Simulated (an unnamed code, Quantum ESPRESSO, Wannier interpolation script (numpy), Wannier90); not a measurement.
**honeycomb sheet of AlAs: topological class of the filled bands**

Do the filled bands of honeycomb sheet of AlAs carry a topological index?

Method: PBE, plane waves, spinors with spin–orbit coupling, in the unnamed code.

**1. Set-up**

The cell holds 2 atoms: 1 Al and 1 As. Its edges and angles: a = 4.025 Å, b = 4.025 Å, c = 13.600 Å, α = 90.0°, β = 90.0°, γ = 120.0°. own sheet built from covalent radii, 13 A of vacuum; start for a relaxation. Vacuum lies along c.

 

**2. Coarse relaxation**

The built sheet is only a guess, so atoms and in-plane cell are relaxed first, cheaply: no spin–orbit coupling and a coarse mesh. The height of the cell is held.

input.yaml reads:

```yaml
crystal:
  lattice:
    - [4.024922, 0.0, 0.0]
    - [-2.012461, 3.485685, 0.0]
    - [0.0, 0.0, 13.6]
  atoms:
    - { symbol: Al, position: [0.33333333, 0.66666667, 0.52205882] }
    - { symbol: As, position: [0.66666667, 0.33333333, 0.47794118] }
kpoints:
  mp_grid: { grid: [5, 5, 1] }
scf:
  occupations: { method: fermi_dirac, width: 0.05 }
  max_iter: 100
  lower_state_search: "off"
hamiltonian:
  xc: pbe
  pseudopotentials: { kind: paw, paw: { folder: soft_1 } }
relax:
  adjacent_minimum: "off"
  f_tol: 0.05
  max_steps: 40
  cell: { fix: [c, alpha, beta] }
```

The run is started by

```bash
$ dft run input.yaml --threads 4 --pin off --max-ram 10240MiB --backend cpu --events-out ev --progress --plain --runs-dir out
```

Numbers of over 12 decimals in the logs are rounded to 6 here.

Log:

```text
Engine: dft, aarch64-unknown-linux-gnu
Pseudopotentials: kind: paw
Pseudopotential: Al, paw, valence charge 3, recommended cutoff 420 eV (normal), soft_1/Al.paw
Pseudopotential: As, paw, valence charge 15, recommended cutoff 420 eV (normal), soft_1/As.paw
Functional definition: PBE
  parameter kappa = 0.804
  parameter beta = 0.066725
  exchange = pbe_x(kappa = kappa, mu = beta*pi^2/3)
[...]
--- Relaxed structure (4 steps of the walk, 4 accepted, 1 SCFs on fresh bases) ---
  F+E_penalty+E_count = -5393.59720085 eV   max|allowed force component| = 2.815e-3 eV/Å   (the final SCF, on the basis selected at the relaxed cell)
  cell:  # Å, volume = 194.0599 Å³
    - [4.059132, 0.0, 0]
    - [-2.029566, 3.515311, 0]
    - [0, 0, 13.6]
  atoms:
    - { symbol: Al, position: [0.333333, 0.666667, 0.516271] }
    - { symbol: As, position: [0.666667, 0.333333, 0.483729] }
[key lines of the parts left out:]
SCF converged after 5 iterations
Free energy (F): -5393.597201 eV
Fermi energy:    -1.735446 eV
P = ⅓ Tr σ = -0.0194 GPa (-0.194 kbar)
```

The job ended after 3 s (4 threads of Arm Neoverse V1, shared host; peak memory 0.39 GiB).

Step by step:

| step | energy less that of the first step (eV) | largest force component (eV/Å) | pressure (GPa) | volume (Å³) |
| --- | --- | --- | --- | --- |
| 1 | 0.0000 | 0.2484 | 0.00 | 190.80 |
| 2 | -0.0142 | 0.1103 | -0.07 | 193.24 |
| 3 | -0.0175 | 0.0349 | -0.05 | 193.96 |
| 4 | -0.0180 | 0.0028 | -0.02 | 194.06 |
| 5* | -0.0181 | 0.0028 | -0.02 | 194.06 |

Relaxation steps marked * repeat the geometry before them on a plane-wave basis chosen anew for their cell, so energy and pressure can jump there.

Forces are held to the 6 operations that the run works with; a distortion that breaks them can't arise in this run.

| cell as run | before | after | change |
| --- | --- | --- | --- |
| a (Å) | 4.025 | 4.059 | +0.8 % |
| b (Å) | 4.025 | 4.059 | +0.8 % |

The atoms that moved most (Å, along periodic axes as changes of fractional coordinates times the final cell, across vacuum about the mean position):

| atom | dx | dy | dz | length |
| --- | --- | --- | --- | --- |
| Al1 | 0.000 | 0.000 | -0.079 | 0.079 |
| As2 | 0.000 | 0.000 | 0.079 | 0.079 |

The relaxed structure:

```cif
data_structure
_symmetry_space_group_name_H-M 'P 1'
_symmetry_Int_Tables_number 1
_cell_length_a 4.0591
_cell_length_b 4.0591
_cell_length_c 13.6000
_cell_angle_alpha 90.000
_cell_angle_beta 90.000
_cell_angle_gamma 120.000
_cell_volume 194.06
loop_
_atom_site_label
_atom_site_type_symbol
_atom_site_fract_x
_atom_site_fract_y
_atom_site_fract_z
_atom_site_occupancy
Al1 Al 0.33333 0.66667 0.51627 1
As2 As 0.66667 0.33333 0.48373 1
```

**3. Relaxation**

A finer mesh and a tighter force limit carry the relaxation on; a new start also renews the basis for the changed cell.

input.yaml, the sections that differ from step 2:

```yaml
crystal:
  lattice:
    - [4.0591317253, 0.0, 0.0]
    - [-2.0295658627, 3.5153111914, 0.0]
    - [0.0, 0.0, 13.6]
  atoms:
    - { symbol: Al, position: [0.3333333333, 0.6666666667, 0.5162709491] }
    - { symbol: As, position: [0.6666666667, 0.3333333333, 0.4837290509] }
kpoints:
  mp_grid: { grid: [7, 7, 1] }
relax:
  adjacent_minimum: "off"
  f_tol: 0.01
  max_steps: 60
  cell: { fix: [c, alpha, beta] }
# scf, hamiltonian: as in step 2
```

Log:

```text
[...]
Crystal: 2 atoms, lattice volume = 194.060 Å³
Basis set: ecut = 420 eV, 3789 PW (Γ), exchange–correlation on 60×60×192 points (8 copies of the dense FFT grid, shifted against one another)
Bands: 13, of which v1, the nominal top of the filled ones, is band 9 counted from 1 (8 counted from 0)
Symmetry: 6 space group operations
[...]
k-points: 8 of 49 (time reversal used)
[...]
-0.000000       0.000000      -0.002235
  P = ⅓ Tr σ = -0.0224 GPa (-0.224 kbar)
--- Relaxed structure (1 steps of the walk, 1 accepted, 1 SCFs on fresh bases) ---
[...]
cell:  # Å, volume = 194.0599 Å³
    - [4.059132, 2.8867412197299225e-11, 0.0]
    - [-2.029566, 3.515311, 0.0]
    - [0.0, 0.0, 13.6]
  atoms:
    - { symbol: Al, position: [0.333333, 0.666667, 0.5162709491] }
    - { symbol: As, position: [0.666667, 0.333333, 0.483729] }
[key lines of the parts left out:]
SCF converged after 5 iterations
Free energy (F): -5393.615910 eV
Fermi energy:    -1.732573 eV
```

Run time: 1.2 s. Hardware: 4 threads; peak memory 0.4 GiB; 4.1 s of CPU time.

Little changed from the start: no atom moved by 0.005 Å and no cell edge by 0.1 %.

The relaxations use PAW potentials, the runs below norm-conserving ones.

**4. Self-consistent run, the unnamed code**

Spin–orbit coupling can change the order of the bands, so the run uses two-component states.

input.yaml reads:

```yaml
crystal:
  lattice:
    - [4.0591317253, 0.0, 0.0]
    - [-2.0295658627, 3.5153111914, 0.0]
    - [0.0, 0.0, 13.6]
  atoms:
    - { symbol: Al, position: [0.3333333333, 0.6666666667, 0.5162709491] }
    - { symbol: As, position: [0.6666666667, 0.3333333333, 0.4837290509] }
kpoints:
  mp_grid: { grid: [6, 6, 1] }
  band_path:
    path:
      - [0.0, 0.0, 0.0]
      - [0.5, 0.0, 0.0]
      - [0.3333333333, 0.3333333333, 0.0]
      - [0.0, 0.0, 0.0]
    npoints: 15
scf:
  occupations: { method: fermi_dirac, width: 0.05 }
  n_extra_bands: 10
  max_iter: 120
  lower_state_search: "off"
hamiltonian:
  xc: pbe
  pseudopotentials: { kind: nc_fr }
magnetization:
  noncollinear: true
  spin_orbit: true
basis:
  ecutwfc: 910.0
output:
  write_bands: true
  eigenvalues: true
checkpoint:
  write: ck
```

Log:

```text
Warning: basis.ecutwfc = 910 eV is below the records' recommended 1142.878222 eV, and the density's cutoff is lower with it unless basis.ecutrho_ratio is high enough to keep the records' density cutoff: compare with a run at a higher cutoff
[...]
k-point 0: bands = [... 14 lower, -3.1332, -3.1332, -2.9518, -2.9518, -0.7845, -0.7845, 1.2979, 1.2979, ... 6 higher]
  k-point 1: bands = [... 14 lower, -4.0895, -3.9897, -3.3818, -3.3730, 0.1767, 0.2345, 1.4250, 1.4255, ... 6 higher]
  k-point 2: bands = [... 14 lower, -3.9182, -3.9135, -3.4203, -3.3941, -0.0384, -0.0082, 0.7439, 0.7587, ... 6 higher]
  k-point 6: bands = [... 14 lower, -5.7223, -5.6170, -2.4702, -2.4667, -0.3275, -0.3116, 2.5652, 2.5846, ... 6 higher]
[key lines of the parts left out:]
SCF converged after 8 iterations
Magnetization: |M| = 0.0000 μB,  M = (+0.0000, +0.0000, +0.0000) μB
Free energy (F): -2948.270268 eV
Fermi energy:    -1.609156 eV
```

The job ended after 27 s (4 threads; peak memory 1.4 GiB).

Numbers from this step:

```
Fermi energy                      : -1.609 eV
gap, the smaller of mesh and path : 1.682 eV
```

The run, held to time reversal, converged; its Fermi energy lies at -1.61 eV on this program's zero.

The cutoff lies under the one recommended for these potentials, to save time; total energies need not be converged at it.

**5. Topological invariants**

The run restarts from the converged density, follows the filled states over planes of the zone, and reads parities where the symmetry of the state allows it.

input.yaml, the sections that differ from step 4:

```yaml
kpoints:
  mp_grid: { grid: [6, 6, 1] }
checkpoint:
  read: ck
output:
  topological_invariants: true
# crystal, scf, hamiltonian, magnetization, basis: as in step 4
```

Log:

```text
[...]
Crystal: 2 atoms, lattice volume = 194.060 Å³
Basis set: ecut = 910 eV, 12031 PW (Γ)
Bands: 28, of which v1, the nominal top of the filled ones, is band 18 counted from 1 (17 counted from 0)
Symmetry: 6 space group operations + 6 with time reversal
[...]
k-points: 7 of 36 (time reversal used)
[...]
--- Topological invariants of the lowest 18 bands, as many as the electrons (of this functional, at the state reached) ---
  two sampled axes: the sheet's index is ν = 0
  bands 18 and 19 are separated throughout the plane, as estimated from the states at the SCF's k-points
  smallest direct gap kept (no minimum is searched for): 2.1392 eV, known to 3.1e-4 eV, at k = (0.3333, 0.3333, 0.0000) in reciprocal vectors
  plane       ν
  k3 = 0      0
[key lines of the parts left out:]
Converged-ψ floor refinement (derivative, response, wavefunction or occupation consumer): ⟨swp⟩=7.0  Hψ=1575  notcnv=0
SCF converged after 3 iterations
Magnetization: |M| = 0.0000 μB,  M = (+0.0000, +0.0000, +0.0000) μB
Free energy (F): -2948.270268 eV
Fermi energy:    -1.609048 eV
```

It took 17 s on 4 threads; peak memory 1.4 GiB.

Planes of the zone:

| normal | place | result |
| --- | --- | --- |
| b3 | centre | ν = 0 |

The Z₂ index is 0: no edge states are protected by time reversal.

**6. What came out**

```yaml
direct_gap_between_filled_and_empty_bands: open
z_index_of_the_sheet: 0
```

The Z₂ index is 0: no edge states are protected by time reversal.

[Logs and program files are shortened in this print: banners, set-up blocks, solver, clock and traceback lines can be left out without a mark of their own.]

[Logs are printed without paths, hosts, clocks, repeated set-up lines and the standing remarks that a program may print on its own settings, such as how far it seeks lower states.]

[Hosts, paths, dates, database ids (printed as entryN), source tags and the programs' standing remarks are cut or masked in the printed files.]

[Where a cell is said to come from a database of computed structures, the database is the Materials Project.]

[Lattice constants of own cells that a recipe calls measured were typed without a cited source.]

[This study's Quantum ESPRESSO runs used version 7.5.]
